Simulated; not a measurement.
**C(110) slab, H on the bottom face (210 atoms): close-ups with forces and charges**

The cell holds 210 atoms: 180 C and 30 H. Cell: a = 12.611 Å, b = 10.701 Å, c = 19.196 Å, α = 90.0°, β = 90.0°, γ = 90.0°. It derives from C (diamond-structure). Diamond-structure C (a = 3.567 Å), (110) slab of 6 atomic planes, 5 x 3 surface cells, H on the broken bonds of the bottom face, 12 Å of vacuum; displaced by a Gaussian of 0.02 Å. Regions: slab, 180 atoms (180 C); hydrogen, 30 atoms (30 H). Vacuum lies along c.

Computed with an electronic-structure code: Kohn-Sham DFT, PBE+D3(BJ), PAW (set soft_2), plane waves; cutoff 420 eV, Γ point, gaussian smearing of 0.05 eV. Geometry: the geometry as built.

The whole cell was solved; only parts of it are printed.

A closer look about C95, which has 3 bonded neighbours where the commonest count for C is 4: 34 atoms, nearest first, numbered in the order of the input, with positions taken from that point.

| atom | x | y | z | distance (Å) | bonds | Löwdin charge (e) | Fx | Fy | Fz (eV/Å) |
| --- | --- | --- | --- | --- | --- | --- | --- | --- | --- |
| C95 | 0.00 | 0.00 | 0.00 | 0.00 | 3 | 0.03 | 1.02 | -5.27 | -0.17 |
| C94 | 0.04 | 0.88 | -1.19 | 1.48 | 4 | 0.04 | -0.09 | 1.54 | -0.71 |
| C48 | -1.23 | -0.93 | 0.04 | 1.54 | 3 | 0.00 | -0.21 | 4.63 | -1.40 |
| C84 | 1.28 | -0.89 | 0.05 | 1.56 | 3 | 0.00 | -0.22 | 3.66 | -1.58 |
| C93 | -1.23 | 1.77 | -1.22 | 2.47 | 4 | 0.04 | 0.10 | -2.07 | 0.70 |
| C59 | -2.48 | -0.03 | 0.04 | 2.48 | 3 | 0.00 | -0.05 | -4.25 | -1.31 |
| C91 | 0.02 | -0.04 | -2.49 | 2.49 | 4 | 0.01 | 0.61 | 0.10 | 0.04 |
| C45 | -1.23 | -1.82 | -1.22 | 2.51 | 4 | 0.05 | -0.30 | -0.94 | 0.42 |
| C81 | 1.27 | -1.81 | -1.22 | 2.52 | 4 | 0.05 | 0.86 | -1.54 | 1.37 |
| C129 | 1.32 | 1.77 | -1.24 | 2.53 | 4 | 0.04 | -0.61 | -1.79 | 1.75 |
| C131 | 2.54 | -0.05 | 0.05 | 2.54 | 3 | 0.00 | 0.42 | -3.45 | -1.30 |
| C96 | -1.20 | 2.64 | 0.05 | 2.90 | 3 | -0.01 | -1.01 | 4.48 | -1.30 |
| C58 | -2.50 | 0.84 | -1.26 | 2.92 | 4 | 0.04 | 0.25 | 2.25 | 2.10 |
| C132 | 1.31 | 2.62 | 0.04 | 2.93 | 3 | -0.01 | -0.19 | 4.75 | -1.35 |
| C44 | -1.24 | -0.90 | -2.50 | 2.93 | 4 | 0.01 | 0.52 | -0.78 | 0.05 |
| C80 | 1.32 | -0.92 | -2.46 | 2.94 | 4 | 0.01 | -1.88 | 1.12 | -0.54 |
| C130 | 2.59 | 0.85 | -1.21 | 2.98 | 4 | 0.05 | -0.89 | 1.99 | 1.09 |
| C46 | 0.02 | -2.73 | -1.22 | 2.99 | 4 | 0.04 | 0.35 | 2.61 | 0.83 |
| C55 | -2.48 | -0.02 | -2.50 | 3.52 | 4 | 0.01 | -1.22 | -0.71 | -0.01 |
| C143 | 0.00 | 3.54 | 0.03 | 3.54 | 3 | 0.01 | 0.92 | -4.06 | -1.51 |
| C127 | 2.56 | -0.01 | -2.44 | 3.54 | 4 | 0.01 | 0.13 | -1.84 | -1.75 |
| C47 | 0.01 | -3.60 | 0.01 | 3.60 | 3 | 0.01 | 0.58 | -5.14 | -0.55 |
| C92 | -1.19 | 2.61 | -2.51 | 3.81 | 4 | 0.01 | -1.72 | 0.97 | 0.48 |
| C24 | -3.72 | -0.93 | 0.07 | 3.84 | 3 | -0.01 | -0.85 | 4.05 | -1.86 |
| C90 | 0.05 | 0.85 | -3.77 | 3.87 | 4 | 0.02 | -1.61 | -0.37 | 0.94 |
| C22 | -2.49 | -2.69 | -1.24 | 3.87 | 4 | 0.04 | -0.58 | 0.80 | 1.10 |
| C128 | 1.31 | 2.66 | -2.49 | 3.88 | 4 | 0.01 | -1.05 | -0.68 | -0.06 |
| C120 | 3.81 | -0.88 | 0.03 | 3.91 | 3 | 0.01 | -0.06 | 2.94 | -1.72 |
| C82 | 2.57 | -2.70 | -1.26 | 3.93 | 4 | 0.05 | -1.27 | 0.54 | 2.13 |
| C139 | 0.01 | 3.52 | -2.48 | 4.30 | 4 | 0.02 | 1.00 | 0.47 | -0.73 |
| C125 | 1.27 | 1.71 | -3.75 | 4.31 | 4 | 0.02 | 1.65 | 1.36 | -0.43 |
| C89 | -1.23 | 1.73 | -3.77 | 4.33 | 4 | 0.02 | 1.03 | 0.20 | 0.19 |
| C77 | 1.26 | -1.75 | -3.75 | 4.33 | 4 | 0.02 | 2.22 | -2.79 | 0.74 |
| C167 | 2.53 | 3.51 | 0.02 | 4.33 | 3 | 0.00 | 0.60 | -3.87 | -1.22 |

The column of bonds counts only the pairs C-C within 1.85 Å, C-H within 1.34 Å; other neighbours, such as metal atoms beside each other in a compound, aren't counted, and periodic images can show an atom twice.

A closer look about C145, whose charge lies farthest from its element's mean: 39 atoms, nearest first, numbered in the order of the input, with positions taken from that point.

| atom | x | y | z | distance (Å) | bonds | Löwdin charge (e) | Fx | Fy | Fz (eV/Å) |
| --- | --- | --- | --- | --- | --- | --- | --- | --- | --- |
| C145 | 0.00 | 0.00 | 0.00 | 0.00 | 4 | -0.14 | -0.33 | -2.81 | 3.76 |
| H205 | -0.01 | 0.62 | -0.83 | 1.03 | 1 | 0.18 | -0.04 | 0.99 | -1.94 |
| C146 | 1.26 | -0.90 | 0.05 | 1.55 | 4 | -0.11 | -0.02 | 0.55 | -0.37 |
| C122 | -1.26 | -0.93 | 0.06 | 1.57 | 4 | -0.12 | 0.60 | 1.81 | -0.95 |
| C148 | -0.02 | 0.88 | 1.31 | 1.58 | 4 | 0.02 | 0.42 | -0.15 | -0.79 |
| H202 | -1.23 | -1.55 | -0.84 | 2.15 | 1 | 0.15 | -0.12 | 0.04 | 0.05 |
| H206 | 1.29 | -1.57 | -0.83 | 2.19 | 1 | 0.15 | -0.02 | 0.57 | 0.07 |
| C171 | 1.23 | 1.76 | 1.29 | 2.50 | 4 | 0.02 | 0.62 | -0.09 | 0.87 |
| H208 | -1.22 | 2.04 | -0.82 | 2.52 | 1 | 0.15 | -0.21 | 0.27 | -0.12 |
| C121 | -2.53 | -0.03 | 0.02 | 2.53 | 4 | -0.13 | 0.52 | -2.73 | 2.56 |
| C25 | 2.53 | -0.02 | 0.08 | 2.53 | 4 | -0.11 | -0.26 | -1.12 | -1.13 |
| H210 | 1.25 | 2.04 | -0.84 | 2.54 | 1 | 0.16 | 0.14 | -0.26 | -0.62 |
| C123 | -1.25 | -1.79 | 1.31 | 2.54 | 4 | 0.02 | 0.59 | -1.15 | 0.72 |
| C159 | -1.26 | 1.77 | 1.32 | 2.54 | 4 | 0.02 | -0.34 | 0.03 | -1.19 |
| C147 | 1.28 | -1.80 | 1.29 | 2.56 | 4 | 0.02 | -1.16 | -0.16 | 0.81 |
| C149 | -0.01 | -0.01 | 2.58 | 2.58 | 4 | 0.02 | 0.52 | -1.07 | -1.40 |
| H201 | -2.53 | 0.56 | -0.85 | 2.72 | 1 | 0.18 | 0.05 | 0.98 | -1.62 |
| H185 | 2.53 | 0.58 | -0.88 | 2.74 | 1 | 0.15 | 0.03 | -0.37 | 0.94 |
| C124 | -2.50 | 0.83 | 1.29 | 2.93 | 4 | 0.02 | -1.13 | 1.03 | 0.04 |
| C170 | 1.27 | 2.65 | 0.04 | 2.94 | 4 | -0.12 | -0.45 | 1.39 | 1.20 |
| C28 | 2.47 | 0.86 | 1.34 | 2.94 | 4 | 0.02 | 1.90 | 0.77 | -2.22 |
| C158 | -1.27 | 2.71 | 0.05 | 2.99 | 4 | -0.11 | 0.47 | -1.57 | 0.46 |
| C150 | 1.26 | -0.92 | 2.56 | 2.99 | 4 | 0.02 | 0.28 | 0.54 | 0.42 |
| C126 | -1.23 | -0.93 | 2.58 | 3.00 | 4 | 0.02 | -1.10 | 0.79 | 0.57 |
| C112 | 0.00 | -2.72 | 1.34 | 3.04 | 4 | 0.02 | 0.49 | 1.09 | -2.04 |
| H199 | 0.00 | -2.98 | -0.83 | 3.10 | 1 | 0.17 | 0.01 | 0.45 | -0.73 |
| C169 | -0.02 | 3.54 | 0.04 | 3.54 | 4 | -0.12 | 1.30 | -0.50 | 0.55 |
| C109 | 0.00 | -3.58 | 0.05 | 3.58 | 4 | -0.13 | 0.11 | -2.34 | 1.24 |
| C29 | 2.55 | 0.00 | 2.54 | 3.60 | 4 | 0.02 | -1.71 | -1.88 | 1.66 |
| C125 | -2.54 | -0.06 | 2.57 | 3.61 | 4 | 0.02 | 1.65 | 1.36 | -0.43 |
| C86 | -3.77 | -0.95 | 0.04 | 3.89 | 4 | -0.12 | -0.59 | 2.12 | 0.23 |
| C4 | 2.51 | -2.67 | 1.31 | 3.89 | 4 | 0.02 | 1.21 | -1.59 | -0.58 |
| C76 | -2.47 | -2.69 | 1.34 | 3.89 | 4 | 0.02 | -2.34 | 0.19 | -2.04 |
| C162 | -1.26 | 2.66 | 2.55 | 3.89 | 4 | 0.02 | -0.01 | 0.24 | 1.50 |
| C152 | 0.01 | 0.85 | 3.81 | 3.90 | 4 | 0.01 | -0.56 | 1.40 | 1.19 |
| C26 | 3.79 | -0.94 | 0.04 | 3.90 | 4 | -0.13 | 0.56 | 2.45 | 2.25 |
| C174 | 1.29 | 2.61 | 2.61 | 3.91 | 4 | 0.02 | -1.69 | 1.67 | -2.08 |
| H193 | -2.50 | -2.94 | -0.83 | 3.94 | 1 | 0.16 | -0.05 | -0.15 | -0.41 |
| H181 | 2.53 | -2.99 | -0.82 | 4.01 | 1 | 0.17 | -0.03 | 0.45 | -1.11 |

The column of bonds counts only the pairs C-C within 1.85 Å, C-H within 1.34 Å; other neighbours, such as metal atoms beside each other in a compound, aren't counted, and periodic images can show an atom twice.

A closer look about C118, picked at random: 39 atoms, nearest first, numbered in the order of the input, with positions taken from that point.

| atom | x | y | z | distance (Å) | bonds | Löwdin charge (e) | Fx | Fy | Fz (eV/Å) |
| --- | --- | --- | --- | --- | --- | --- | --- | --- | --- |
| C118 | 0.00 | 0.00 | 0.00 | 0.00 | 4 | 0.05 | -0.59 | 0.62 | 0.75 |
| C9 | 1.24 | 0.91 | -0.01 | 1.54 | 4 | 0.04 | 0.96 | -2.86 | 0.50 |
| C117 | -1.27 | 0.87 | -0.05 | 1.54 | 4 | 0.05 | 0.37 | -0.25 | 2.31 |
| C119 | -0.04 | -0.92 | 1.25 | 1.55 | 3 | 0.01 | 0.59 | -3.69 | -1.49 |
| C115 | -0.04 | -0.93 | -1.26 | 1.56 | 4 | 0.01 | 1.56 | 0.56 | -0.75 |
| C12 | 1.23 | 1.75 | 1.22 | 2.46 | 3 | -0.01 | 1.20 | 5.04 | -0.67 |
| C72 | 1.22 | -1.76 | 1.24 | 2.48 | 3 | 0.00 | 0.85 | 3.72 | -1.39 |
| C82 | -2.50 | 0.01 | -0.04 | 2.51 | 4 | 0.05 | -1.27 | 0.54 | 2.13 |
| C114 | 0.01 | -0.03 | -2.51 | 2.51 | 4 | 0.02 | 0.14 | 0.83 | -0.91 |
| C180 | -1.30 | -1.77 | 1.25 | 2.53 | 3 | 0.01 | 1.00 | 3.32 | -1.85 |
| C116 | -1.28 | 1.76 | -1.29 | 2.53 | 4 | 0.01 | 1.05 | 0.84 | 0.63 |
| C8 | 1.28 | 1.76 | -1.30 | 2.53 | 4 | 0.01 | -1.18 | 1.48 | 1.31 |
| C120 | -1.26 | 1.82 | 1.24 | 2.54 | 3 | 0.01 | -0.06 | 2.94 | -1.72 |
| C68 | 1.24 | -1.81 | -1.31 | 2.55 | 4 | 0.01 | 0.77 | 0.83 | 0.79 |
| C176 | -1.29 | -1.77 | -1.31 | 2.55 | 4 | 0.01 | 0.25 | -0.68 | 1.35 |
| C10 | 2.56 | -0.01 | 0.00 | 2.56 | 4 | 0.04 | -1.94 | 1.05 | 0.86 |
| C155 | 0.02 | 2.66 | 1.22 | 2.92 | 3 | 0.01 | -0.97 | -3.79 | -1.20 |
| C83 | -2.51 | -0.90 | 1.27 | 2.95 | 3 | -0.02 | -0.77 | -3.86 | -2.19 |
| C151 | 0.00 | 2.67 | -1.28 | 2.96 | 4 | 0.01 | 0.15 | -0.72 | -1.09 |
| C11 | 2.53 | -0.88 | 1.25 | 2.96 | 3 | 0.00 | -0.83 | -4.69 | -1.26 |
| C113 | -1.25 | 0.87 | -2.55 | 2.97 | 4 | 0.02 | -0.44 | -0.19 | 0.68 |
| C69 | 1.27 | -2.69 | -0.02 | 2.97 | 4 | 0.05 | 0.09 | -0.45 | 1.12 |
| C177 | -1.24 | -2.71 | -0.04 | 2.98 | 4 | 0.05 | -1.19 | -0.11 | 1.60 |
| C5 | 1.29 | 0.89 | -2.54 | 2.98 | 4 | 0.02 | -1.56 | -0.25 | -0.16 |
| C7 | 2.55 | -0.89 | -1.28 | 2.99 | 4 | 0.01 | -1.71 | -0.63 | -0.03 |
| C79 | -2.54 | -0.89 | -1.31 | 2.99 | 4 | 0.01 | -0.22 | -1.07 | 0.53 |
| C178 | 0.03 | -3.54 | -0.04 | 3.55 | 4 | 0.04 | -0.94 | -0.05 | 2.10 |
| C6 | 2.52 | 0.04 | -2.52 | 3.56 | 4 | 0.02 | 0.40 | -2.29 | -0.89 |
| C78 | -2.51 | -0.04 | -2.54 | 3.57 | 4 | 0.01 | -0.84 | 1.87 | -1.18 |
| C154 | -0.01 | 3.57 | -0.04 | 3.57 | 4 | 0.05 | 1.19 | 0.62 | 1.58 |
| C21 | 3.75 | 0.87 | 0.00 | 3.85 | 4 | 0.05 | 1.96 | 0.16 | 0.53 |
| C35 | 2.56 | 2.64 | 1.23 | 3.87 | 3 | 0.02 | -0.80 | -3.72 | -1.16 |
| C131 | -2.53 | 2.65 | 1.26 | 3.88 | 3 | 0.00 | 0.42 | -3.45 | -1.30 |
| C31 | 2.52 | 2.67 | -1.26 | 3.88 | 4 | 0.02 | -0.14 | -0.60 | -1.32 |
| C127 | -2.51 | 2.70 | -1.23 | 3.88 | 4 | 0.01 | 0.13 | -1.84 | -1.75 |
| C173 | -1.26 | -2.67 | -2.53 | 3.89 | 4 | 0.01 | -0.15 | -0.87 | -0.87 |
| C111 | 0.01 | -0.90 | -3.80 | 3.90 | 4 | 0.02 | -0.07 | -0.46 | -0.25 |
| C81 | -3.80 | 0.89 | 0.00 | 3.90 | 4 | 0.05 | 0.86 | -1.54 | 1.37 |
| C65 | 1.26 | -2.70 | -2.58 | 3.94 | 4 | 0.02 | 0.24 | 0.04 | 1.51 |

The column of bonds counts only the pairs C-C within 1.85 Å, C-H within 1.34 Å; other neighbours, such as metal atoms beside each other in a compound, aren't counted, and periodic images can show an atom twice.

Neighbours are counted within 1.85 Å (C-C), 1.34 Å (C-H).

Length of the force by element and coordination:

| element | coordination | atoms | mean length of the force (eV/Å) | spread | least | most |
| --- | --- | --- | --- | --- | --- | --- |
| C | all | 180 | 2.33 | 1.22 | 0.192 | 5.37 |
| C | 3 | 30 | 4.47 | 0.508 | 3.41 | 5.37 |
| C | 4 | 150 | 1.90 | 0.793 | 0.192 | 4.70 |
| H | all | 30 | 0.803 | 0.587 | 0.136 | 2.38 |

Löwdin charges by element and coordination (they lack the spilled electrons, 0.019 e an atom on average):

| element | coordination | atoms | mean charge (e) | spread | least | most |
| --- | --- | --- | --- | --- | --- | --- |
| C | all | 180 | -0.004 | 0.0544 | -0.135 | 0.0496 |
| C | 3 | 30 | 0.0022 | 0.0122 | -0.0228 | 0.0309 |
| C | 4 | 150 | -0.0053 | 0.0592 | -0.135 | 0.0496 |
| H | all | 30 | 0.160 | 0.0093 | 0.146 | 0.180 |

The slab bears a dipole and has periodic images along its normal, so a spurious field crosses the vacuum. The main run has no spin polarisation, so any moments at edges, vacancies or dangling bonds can't form in it. Only the Γ point is sampled, in a cell whose shortest periodic width is 11 Å. The Löwdin charges lack the electrons that the projection spills, 0.019 e an atom on average.

Run time: 68 s on 4 threads of Intel Xeon Platinum 8375C at 2.90GHz (Ice Lake), shared host (SCF and DOS, PBE+D3(BJ), HC6, 210 atoms, k-mesh 1×1×1, cutoff 420 eV).

[Hosts, paths, dates, database ids (printed as entryN), source tags and the programs' standing remarks are cut or masked in the printed files.]
